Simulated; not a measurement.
**Zr2CO2/Zr2CO2 (MXene multilayer): converging the G0W0 gap**

Wanted: a G0W0 gap for Zr2CO2/Zr2CO2 (MXene multilayer) that is converged in bands and cutoff, or an estimate of the limit.

Program: an electronic-structure code. Level of theory: G0W0 on PBE, plane waves, PAW; PAW set soft_1. Results are calculated unless marked as measured.

## 1. Starting point

The cell holds 10 atoms: 2 C, 4 Zr and 4 O. Cell: a = 3.335 Å, b = 3.335 Å, c = 44.600 Å, α = 90.0°, β = 90.0°, γ = 120.0°. Regions: layer 1 (Zr2CO2), 5 atoms (1 C, 2 Zr and 2 O); layer 2 (Zr2CO2), 5 atoms (1 C, 2 Zr and 2 O). Vacuum lies along c.

The structure was relaxed with PBE-D3(BJ). The runs that relaxed it are not among those shown. The Coulomb interaction is cut off across the vacuum.

## 2. 144 empty bands, screening to 28 eV

Now the one-shot GW correction: screening in the RPA, then the self-energy of the levels asked for. This step takes PAW set soft_1 files.

File input.yaml:

```yaml
crystal:
  lattice:
    - [3.335242281, 0.0, 0.0]
    - [-1.6676211405, 2.8884045431, 0.0]
    - [0.0, 0.0, 44.6]
  atoms:
    - { symbol: C, position: [0.0, 0.0, 0.4314484477] }
    - { symbol: Zr, position: [0.3333333333, 0.6666666667, 0.4625940756] }
    - { symbol: Zr, position: [0.6666666667, 0.3333333333, 0.4003427258] }
    - { symbol: O, position: [0.6666666667, 0.3333333333, 0.4815601139] }
    - { symbol: O, position: [0.3333333333, 0.6666666667, 0.3801223621] }
    - { symbol: C, position: [0.0, 0.0, 0.5685515523] }
    - { symbol: Zr, position: [0.3333333333, 0.6666666667, 0.5996572742] }
    - { symbol: Zr, position: [0.6666666667, 0.3333333333, 0.5374059244] }
    - { symbol: O, position: [0.6666666667, 0.3333333333, 0.6198776379] }
    - { symbol: O, position: [0.3333333333, 0.6666666667, 0.5184398861] }
  periodic: [true, true, false]
kpoints:
  mp_grid: { grid: [6, 6, 1] }
hamiltonian:
  xc: pbe
  pseudopotentials: { kind: paw, paw: { folder: soft_1 } }
scf:
  occupations: { method: fixed }
gw:
  n_empty_bands: 144
  ecut_chi: 28
  qp_bands: [v3, c3]
  qp_kpoints: band_edges
  screening: { model: contour_deformation }
```

On the command line:

```sh
$ dft run input.yaml --threads 4 --pin off --max-ram 17510MiB --backend cpu --events-out ev --progress --plain --runs-dir out
```

Numbers of over 12 decimals in the logs are rounded to 6 here.

Log:

```text
Engine: dft, aarch64-unknown-linux-gnu
Pseudopotentials: kind: paw
Pseudopotential: C, paw, valence charge 4, recommended cutoff 420 eV (normal), soft_1/C.paw
Pseudopotential: Zr, paw, valence charge 12, recommended cutoff 420 eV (normal), soft_1/Zr.paw
Pseudopotential: O, paw, valence charge 6, recommended cutoff 420 eV (normal), soft_1/O.paw
Functional definition: PBE
  parameter kappa = 0.804
  parameter beta = 0.066725
  exchange = pbe_x(kappa = kappa, mu = beta*pi^2/3)
  correlation = pbe_c(beta = beta)
Crystal: 10 atoms, lattice volume = 429.655 Å³
Basis set: ecut = 420 eV, 8513 PW (Γ)
Bands: 50, of which v1, the nominal top of the filled ones, is band 40 counted from 1 (39 counted from 0)
Symmetry: 12 space group operations
Space group: P-3m1 (ITA 164), of the structure as read, at distance tolerance 7.5e-5 Å
k-points: 7 of 36
Non-local potential: C, projectors of the file, l = 0: 2, l = 1: 2, l = 2: 1
Non-local potential: Zr, projectors of the file, l = 0: 3, l = 1: 2, l = 2: 2, l = 3: 1
Non-local potential: O, projectors of the file, l = 0: 2, l = 1: 2, l = 2: 1
PAW form: soft (Blöchl's): semilocal exchange-correlation on the pseudo side does not see the compensation charge
PAW one-centre angular grid: C, 110 points (default); XC on 64 Gauss nodes
PAW one-centre angular grid: Zr, 590 points (default); XC on 64 Gauss nodes
PAW one-centre angular grid: O, 110 points (default); XC on 64 Gauss nodes
Initial density: superposition of atomic densities (neutral atoms: chi_scale 0, normalization atom)
Initial wavefunctions: pseudopotential atomic-orbital guess
Functional: x = pbe(κ = 0.804, μ = 0.219515), c = pbe(β = 0.066725)
SCF iter   1: F=—  HF=-19532.323728 eV  |F-HF|=—  |Δ(HF+E_count)|=         —  Δρ=9.54e-2  dr2=4.97e1  ethr=3.10e-3  ⟨swp⟩=7.6  Hψ=1916  notcnv=0  defer=54
preconditioner: auto → Resta (q_TF=auto, 2.062 Å⁻¹)  ε∞=1.8  [insulator: Δε(μ)=2.999 eV  Ē_g=17.537 eV  n_scr=28 (ndim 8)  ℏωp=15.2 eV  f_vac=0.684  ε∞_Penn≈1.8  vacuum switching on, ρ_ref=2.2e-2 e/Å³]
SCF iter   2: F=—  HF=-19521.852547 eV  |F-HF|=—  |Δ(HF+E_count)|=    1.05e1  Δρ=5.83e-2  dr2=1.14e1  ethr=3.10e-3  ⟨swp⟩=5.0  Hψ=1168  notcnv=0  defer=54
SCF iter   3: F=—  HF=-19519.458281 eV  |F-HF|=—  |Δ(HF+E_count)|=    2.39e0  Δρ=1.47e-2  dr2=7.81e-1  ethr=3.10e-3  ⟨swp⟩=3.3  Hψ=750  notcnv=0  defer=47
SCF iter   4: F=—  HF=-19519.519641 eV  |F-HF|=—  |Δ(HF+E_count)|=   6.14e-2  Δρ=1.12e-2  dr2=1.14e0  ethr=9.76e-4  ⟨swp⟩=4.3  Hψ=831  notcnv=0  defer=55
SCF iter   5: F=—  HF=-19519.427459 eV  |F-HF|=—  |Δ(HF+E_count)|=   9.22e-2  Δρ=3.53e-3  dr2=4.07e-1  ethr=9.76e-4  ⟨swp⟩=3.6  Hψ=507  notcnv=0  defer=56
SCF iter   6: F=—  HF=-19519.387827 eV  |F-HF|=—  |Δ(HF+E_count)|=   3.96e-2  Δρ=1.57e-3  dr2=1.30e-2  ethr=5.09e-4  ⟨swp⟩=2.6  Hψ=446  notcnv=0  defer=56
SCF iter   7: F=—  HF=-19519.389976 eV  |F-HF|=—  |Δ(HF+E_count)|=   2.15e-3  Δρ=8.34e-4  dr2=3.48e-3  ethr=1.62e-5  ⟨swp⟩=4.3  Hψ=733  notcnv=0  defer=56
SCF iter   8: F=—  HF=-19519.390021 eV  |F-HF|=—  |Δ(HF+E_count)|=   4.47e-5  Δρ=2.90e-4  dr2=4.71e-4  ethr=4.35e-6  ⟨swp⟩=3.4  Hψ=637  notcnv=0  defer=56
SCF iter   9: F=—  HF=-19519.390060 eV  |F-HF|=—  |Δ(HF+E_count)|=   3.95e-5  Δρ=2.33e-4  dr2=3.76e-4  ethr=5.89e-7  ⟨swp⟩=2.7  Hψ=626  notcnv=0  defer=56
SCF iter  10: F=—  HF=-19519.390014 eV  |F-HF|=—  |Δ(HF+E_count)|=   4.62e-5  Δρ=9.69e-5  dr2=4.19e-5  ethr=4.70e-7  ⟨swp⟩=2.9  Hψ=531  notcnv=0  defer=56
SCF iter  11: F=—  HF=-19519.390009 eV  |F-HF|=—  |Δ(HF+E_count)|=   4.95e-6  Δρ=2.91e-5  dr2=3.07e-6  ethr=5.23e-8  ⟨swp⟩=3.0  Hψ=651  notcnv=0  defer=54
SCF iter  12: F=—  HF=-19519.390008 eV  |F-HF|=—  |Δ(HF+E_count)|=   7.33e-7  Δρ=1.11e-5  dr2=3.81e-7  ethr=3.84e-9  ⟨swp⟩=3.3  Hψ=712  notcnv=0  defer=54
SCF iter  13: F=—  HF=-19519.390008 eV  |F-HF|=—  |Δ(HF+E_count)|=   1.98e-8  Δρ=5.07e-6  dr2=1.37e-7  ethr=1.25e-10  ⟨swp⟩=21.6  Hψ=2090  notcnv=0
SCF iter  14: F=—  HF=-19519.390008 eV  |F-HF|=—  |Δ(HF+E_count)|=   4.35e-9  Δρ=3.76e-6  dr2=2.50e-7  ethr=1.25e-10  ⟨swp⟩=3.9  Hψ=816  notcnv=0
SCF iter  15: F=-19519.390008 eV  HF=-19519.390008 eV  |F-HF|=3.86e-10  |Δ(HF+E_count)|=   2.43e-8  Δρ=1.02e-6  dr2=3.40e-9  ethr=1.25e-10  ⟨swp⟩=1.9  Hψ=885  notcnv=0
SCF 1 converged in 15 iterations: F = -19519.390008 eV  dr2 = 3.40e-9
  greatest PAW one-centre occupation: 0.997 electrons in one spin orbital (limit 2), on the Zr atom at site 7 (counted from 0), in its partial waves of l = 0
NSCF: frozen V_eff on 7 k-points
G₀W₀ screening: q 1/7
[... further progress lines ...]
SCF converged after 15 iterations
Free energy (F): -19519.390008 eV
Harris-Foulkes:  -19519.390008 eV  (|F-HF|=3.86e-10)
Internal energy: -19519.390008 eV  (E = F + TS)
E sigma→0 (E₀):  -19519.390008 eV
Fermi energy:    -5.287793 eV
--- Per-component energies (eV) ---
  E_band       = -1769.563490
  E_kinetic    = 2116.268245
  E_local      = -430744.877115  (includes V_loc(G=0)·N_el)
  E_nonlocal   = 545.161170
  E_hartree    = 214048.713208
  E_xc         = -1006.072344
  E_vxc        = -1221.501612  (∫ρ·V_xc dr)
  E_paw        = -12703.037778  (= ΣΔE_a)
  E_vpaw       = -562.042562  (= ΣTr[D̂ρ^β])
  E_aug_tail   = 0.002999  (compensation charges beyond the density's cutoff)
  E_ewald      = 208224.451607
  E_smearing   = -0.000000  (= −TS)
  E_closure    = 0.000000  (closes the sum)
  Σ components = -19519.390008   (vs F -19519.390008, Δ=0.00e0)
--- Band table (eV; the first three rows and the last of 7) ---
  k-point 0: bands = [... 36 lower, -5.3168, -5.3168, -5.2878, -5.2878, -3.5868, -3.5868, -3.4211, -3.4211, ... 6 higher]
  k-point 1: bands = [... 36 lower, -6.1827, -6.0716, -6.0508, -5.9096, -3.8146, -3.6474, -2.7703, -2.6391, ... 6 higher]
  k-point 2: bands = [... 36 lower, -6.6699, -6.4657, -6.3819, -6.3582, -4.2617, -3.8359, -2.0230, -1.9514, ... 6 higher]
  k-point 6: bands = [... 36 lower, -7.5217, -7.4877, -7.4137, -7.4137, -3.3508, -3.2128, -2.3284, -2.3284, ... 6 higher]
--- G₀W₀: contour deformation, 7 samples at zero and on the imaginary axis and 2 off it, 36 q-points, 144 empty bands' worth ---
  eigenvalues of the whole cell's RPA ε∞ on this k-mesh (on a slab, of 1 + 4πα/V) = 1.2415, 4.8327, 4.8327; static W/v taken at q = 0 is 0.369664
  bands read: the sum over 184 bands ends inside a degenerate multiplet in 1 slot, whose members it reads at an even weight; the widest, k=6: bands 184 to 185 (counted from 1) at 1/2 each
  gw.qp_kpoints: band_edges: 5 of 7 stored k-points solved, in 1 pass; an edge of the gap read off the rows below is read off those points alone
    valence top: of the k-points left out ik 4 came nearest to being solved in a further pass, in band 40 (counted from 1, as in the quasiparticle table): it holds the edge there only if its correction is more favourable than any solved in that band by at least 0.904 eV; those differ by 0.327 eV
    conduction bottom: of the k-points left out ik 4 came nearest to being solved in a further pass, in band 41 (counted from 1, as in the quasiparticle table): it holds the edge there only if its correction is more favourable than any solved in that band by at least 0.817 eV; those differ by 0.281 eV
    ik  band        ε_KS         Σx   Σc(E_QP)       V_xc       Z   E_QP_lin       E_QP  E_QP is
     0    38     -5.3168   -18.4231     2.2312   -16.6549  0.7502    -4.8584    -4.8537  root
     0    39     -5.2878   -18.5218     2.2478   -16.7374  0.7505    -4.8290    -4.8244  root
     0    40     -5.2878   -18.5218     2.2478   -16.7374  0.7505    -4.8290    -4.8244  root
     0    41     -3.5868   -10.9749    -4.2813   -16.5348  0.7574    -2.2339    -2.3082  root
     0    42     -3.5868   -10.9749    -4.2813   -16.5348  0.7574    -2.2339    -2.3082  root
     0    43     -3.4211   -11.1612    -4.3112   -16.7692  0.7541    -2.0424    -2.1243  root
     1    38     -6.0716   -17.6032     2.0725   -15.9653  0.7441    -5.6419    -5.6370  root
     1    39     -6.0508   -20.0913     3.0500   -17.2495  0.7424    -5.8439    -5.8427  root
     1    40     -5.9096   -17.8926     2.1091   -16.2294  0.7467    -5.4682    -5.4637  root
     1    41     -3.8146   -11.0849    -4.0051   -16.2482  0.7582    -2.6010    -2.6564  root
     1    42     -3.6474   -11.4408    -3.9066   -16.4876  0.7562    -2.4512    -2.5073  root
     1    43     -2.7703   -11.3039    -4.5111   -17.1256  0.7449    -1.3674    -1.4596  root
     2    38     -6.4657   -17.9590     2.4415   -15.9000  0.7392    -6.0870    -6.0831  root
     2    39     -6.3819   -18.1075     2.4541   -16.0376  0.7406    -6.0015    -5.9977  root
     2    40     -6.3582   -19.6871     2.9741   -16.9700  0.7403    -6.1030    -6.1012  root
     2    41     -4.2617   -11.7830    -3.5138   -16.3454  0.7607    -3.1733    -3.2132  root
     2    42     -3.8359   -12.4645    -3.4545   -16.9800  0.7537    -2.7276    -2.7748  root
     2    43     -2.0230   -10.9388    -4.9138   -17.1591  0.7279    -0.6527    -0.7166  root
     3    38     -6.4904   -19.9417     3.1047   -17.0853  0.7380    -6.2439    -6.2422  root
     3    39     -6.3806   -18.7167     2.6863   -16.3711  0.7404    -6.0429    -6.0399  root
     3    40     -6.3731   -18.4852     2.6396   -16.2030  0.7401    -6.0190    -6.0157  root
     3    41     -4.4935   -11.9557    -3.3319   -16.2854  0.7618    -3.4626    -3.4957  root
     3    42     -3.9196   -12.6514    -3.3673   -17.0511  0.7526    -2.8418    -2.8871  root
     3    43     -2.0722   -10.9579    -4.9438   -17.2021  0.7248    -0.7124    -0.7718  root
     6    38     -7.4877   -17.9682     3.0211   -15.2374  0.7205    -7.2003    -7.1975  root
     6    39     -7.4137   -20.2070     3.4654   -16.8781  0.7165    -7.2778    -7.2772  root
     6    40     -7.4137   -20.2070     3.4654   -16.8781  0.7165    -7.2778    -7.2772  root
     6    41     -3.3508   -11.2946    -4.3644   -16.8931  0.7545    -2.0448    -2.1168  root
     6    42     -3.2128   -11.2520    -4.5059   -17.0254  0.7503    -1.8632    -1.9454  root
     6    43     -2.3284   -10.2843    -4.8455   -16.4177  0.7353    -0.9464    -1.0405  root
```

The job ended after 73 s (4 threads of Arm Neoverse V1, shared host; peak memory 1.3 GiB).

Numbers from this step:

| Property | Result |
| --- | --- |
| bands summed | 184 |
| plane waves in the screening matrix | 177 |
| q-points in the mesh | 36 |
| G0W0 gap on the mesh | 1.329 eV |
| k of the valence top | 0, 0, 0 |
| k of the conduction bottom | 0, -0.5, 0 |
| starting gap on the mesh | 0.7943 eV |
| Z at the valence top | 0.7505 |
| Z at the conduction bottom | 0.7618 |
| least direct G0W0 gap on the computed points | 2.516 eV |

The gap on the mesh goes from 0.79 eV to 1.33 eV, a correction of +0.53 eV. Between the two edge states, bare exchange in place of the xc potential would open the gap by 6.11 eV, and correlation takes back 5.58 eV.

## 3. 344 empty bands, screening to 50 eV

Bands and screening cutoff are moved together, since each hides the error of the other.

Changes to input.yaml since step 2:

```diff
@@ -24,5 +24,6 @@
   occupations: { method: fixed }
+  convergence: { dr2_threshold: 1.0e-10 }
 gw:
-  n_empty_bands: 144
-  ecut_chi: 28
+  n_empty_bands: 344
+  ecut_chi: 50.0
   qp_bands: [v3, c3]
```

Log:

```text
[...]
Crystal: 10 atoms, lattice volume = 429.655 Å³
Basis set: ecut = 420 eV, 8513 PW (Γ)
Bands: 50, of which v1, the nominal top of the filled ones, is band 40 counted from 1 (39 counted from 0)
[... 1 set-up line as in the run before ...]
[...]
k-points: 7 of 36
[...]
SCF iter   1: F=—  HF=-19532.323728 eV  |F-HF|=—  |Δ(HF+E_count)|=         —  Δρ=9.54e-2  dr2=4.97e1  ethr=3.10e-3  ⟨swp⟩=7.6  Hψ=1916  notcnv=0  defer=54
[...]
SCF iter  18: F=-19519.390008 eV  HF=-19519.390008 eV  |F-HF|=2.98e-10  |Δ(HF+E_count)|=  6.55e-11  Δρ=7.25e-8  dr2=3.07e-11  ethr=1.00e-12  ⟨swp⟩=20.1  Hψ=1889  notcnv=0
SCF 1 converged in 18 iterations: F = -19519.390008 eV  dr2 = 3.07e-11
[...]
NSCF: frozen V_eff on 7 k-points
G₀W₀ screening: q 1/7
[... further progress lines ...]
SCF converged after 18 iterations
Free energy (F): -19519.390008 eV
[...]
Internal energy: -19519.390008 eV  (E = F + TS)
E sigma→0 (E₀):  -19519.390008 eV
Fermi energy:    -5.287839 eV
[...]
--- Band table (eV; the first three rows and the last of 7) ---
  k-point 0: bands = [... 36 lower, -5.3168, -5.3168, -5.2878, -5.2878, -3.5868, -3.5868, -3.4211, -3.4211, ... 6 higher]
  k-point 1: bands = [... 36 lower, -6.1828, -6.0717, -6.0509, -5.9096, -3.8146, -3.6475, -2.7703, -2.6392, ... 6 higher]
  k-point 2: bands = [... 36 lower, -6.6700, -6.4658, -6.3820, -6.3582, -4.2617, -3.8359, -2.0231, -1.9514, ... 6 higher]
  k-point 6: bands = [... 36 lower, -7.5218, -7.4878, -7.4137, -7.4137, -3.3508, -3.2128, -2.3284, -2.3284, ... 6 higher]
[...]
0    38     -5.3168   -18.4231     1.9908   -16.6549  0.7389    -5.0953    -5.0942  root
     0    39     -5.2878   -18.5219     2.0107   -16.7374  0.7391    -5.0627    -5.0616  root
     0    40     -5.2878   -18.5219     2.0107   -16.7374  0.7391    -5.0627    -5.0616  root
     0    41     -3.5868   -10.9749    -4.6105   -16.5348  0.7510    -2.6029    -2.6374  root
     0    42     -3.5868   -10.9749    -4.6105   -16.5348  0.7510    -2.6029    -2.6374  root
     0    43     -3.4211   -11.1612    -4.6338   -16.7692  0.7474    -2.4085    -2.4470  root
     1    38     -6.0717   -17.6032     1.7928   -15.9653  0.7346    -5.9176    -5.9168  root
     1    39     -6.0509   -20.0913     2.9135   -17.2495  0.7308    -5.9793    -5.9791  root
[...]
6    40     -7.4137   -20.2070     3.3228   -16.8781  0.7053    -7.4198    -7.4198  root
     6    41     -3.3508   -11.2946    -4.6173   -16.8931  0.7469    -2.3299    -2.3696  root
     6    42     -3.2128   -11.2520    -4.7730   -17.0254  0.7429    -2.1684    -2.2125  root
     6    43     -2.3284   -10.2843    -5.1616   -16.4177  0.7286    -1.3108    -1.3566  root
```

It took 3.1 min on 4 threads; peak memory 2.6 GiB; 12 min of CPU time.

Numbers from this step:

| Property | Result |
| --- | --- |
| bands summed | 384 |
| plane waves in the screening matrix | 297 |
| q-points in the mesh | 36 |
| G0W0 gap on the mesh | 1.356 eV |
| k of the valence top | 0, 0, 0 |
| k of the conduction bottom | 0, -0.5, 0 |
| starting gap on the mesh | 0.7943 eV |
| Z at the valence top | 0.7391 |
| Z at the conduction bottom | 0.7538 |
| least direct G0W0 gap on the computed points | 2.424 eV |

Against the run with 6×6×1 mesh, 144 empty bands, screening to 28 eV, PAW set soft_1 files, the gap moves by +0.03 eV.

## 4. The runs together

Times are wall times on 4 threads of Arm Neoverse V1, shared host, good to a factor of about two.

| mesh | files | frequency | bands summed | cutoff (eV) | start (eV) | G0W0 (eV) | time | host memory (GiB) |
| --- | --- | --- | --- | --- | --- | --- | --- | --- |
| 6×6×1 | PAW set soft_1 | contour deformation | 184 | 28 | 0.794 | 1.329 | 73 s | 1.3 |
| 6×6×1 | PAW set soft_1 | contour deformation | 384 | 50 | 0.794 | 1.356 | 3.1 min | 2.6 |

How the two edges are built up, in eV (the quasiparticle level is the starting level plus Σx plus Σc less Vxc):

| run | edge | start | Σx | Σc | Vxc | Z | QP |
| --- | --- | --- | --- | --- | --- | --- | --- |
| 184 bands | valence top | -5.29 | -18.52 | 2.25 | -16.74 | 0.75 | -4.82 |
| 184 bands | conduction bottom | -4.49 | -11.96 | -3.33 | -16.29 | 0.76 | -3.50 |
| 384 bands | valence top | -5.29 | -18.52 | 2.01 | -16.74 | 0.74 | -5.06 |
| 384 bands | conduction bottom | -4.49 | -11.96 | -3.54 | -16.29 | 0.75 | -3.71 |

## 5. Results

```
184 bands, 28 eV                    : 1.329 eV
384 bands, 50 eV                    : 1.356 eV
estimated limit in bands and cutoff : 1.38 eV
mesh and start                      : 6×6×1, PBE
```

**Reading.** A line in one over the bands through the two rungs gives 1.38 eV, +0.03 eV from the top rung; with two points alone it is an unchecked estimate. The rungs stand 0.05 eV (184 bands) and 0.03 eV (384 bands) from it. From 184 to 384 bands the gap moves by +0.03 eV while the time grows 2.5-fold. Σc changes by −0.24 eV at the valence top and −0.21 eV at the conduction bottom, so the levels themselves move more than the gap between them. Here neighbouring layers have come within bonding distance, so this is no stack of separate sheets. The mesh in the plane is coarse for a sheet; gap and any exciton binding can still move on denser ones. The many-body steps are scalar-relativistic: spin-orbit coupling is not in them.

[Paths, hosts, dates, memory and timing lines, banners, echoed tables and standing remarks are left out of the program output.]

[Logs are printed without paths, hosts, clocks, repeated set-up lines and the standing remarks that a program may print on its own settings, such as how far it seeks lower states.]

[Runs of the session that timed out or met a known fault of the program may be left out.]

[Cells called generated may have been cut or substituted from an entry of the Crystallography Open Database or the Materials Project.]

[Hosts, paths, dates, database ids (printed as entryN), source tags and the programs' standing remarks are cut or masked in the printed files.]
